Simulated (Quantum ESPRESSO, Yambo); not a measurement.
Two runs on BP (honeycomb monolayer).

The cell holds 2 atoms: 1 B and 1 P. Its edges and angles: a = 3.213 Å, b = 3.213 Å, c = 14.000 Å, α = 90.0°, β = 90.0°, γ = 120.0°. Vacuum lies along c.

```xyz
2
Lattice="3.2130 0.0000 0.0000 -1.6065 2.7825 0.0000 0.0000 0.0000 14.0000" Properties=species:S:1:pos:R:3
B     0.0000    1.8550    7.0000
P     1.6065    0.9275    7.0000
```

The structure was relaxed with PBE. The runs that relaxed it are not among those shown.

The first (Yambo, G0W0 on PBE, norm-conserving files, 12×12×1 mesh, 81 bands, screening to 129.3 eV, Godby-Needs plasmon pole) moved the gap on the mesh from 0.90 eV to 1.93 eV.

**Question.** What gap does the second give (Yambo, G0W0 on PBE, norm-conserving files, 12×12×1 mesh, 170 bands, screening to 163.3 eV, Godby-Needs plasmon pole)?

1.91 eV, that is −0.02 eV from the first. More bands and a higher cutoff deepen the correlation part, unequally for the two edges.

In the G0W0 run levels were corrected at 2 k points alone, so a gap called «on the mesh» is the least over those, and an edge elsewhere would be missed.

Wall times in the study that this comes from, which may hold more runs than are used here (PBE, BP, 2 atoms, k-mesh 12×12×1, cutoff 68 Ry), all on 4 MPI ranks of Arm Neoverse V1, shared host:

| program | run | bands | screening cutoff | frequencies | wall time |
| --- | --- | --- | --- | --- | --- |
| Quantum ESPRESSO's pw.x | SCF | – | – | – | 6.4 s |
| Quantum ESPRESSO's pw.x | states at fixed density | 170 | – | – | 57 s |

Each time is that of one step. Some steps read the files of earlier runs, which need not all be listed here.

[Paths, hosts, dates, memory and timing lines, banners, echoed tables and standing remarks are left out of the program output.]

[Logs are printed without paths, hosts, clocks, repeated set-up lines and the standing remarks that a program may print on its own settings, such as how far it seeks lower states.]

[Runs of the session that timed out or met a known fault of the program may be left out.]

[Hosts, paths, dates, database ids (printed as entryN), source tags and the programs' standing remarks are cut or masked in the printed files.]

[This study's Quantum ESPRESSO runs used version 7.5.]
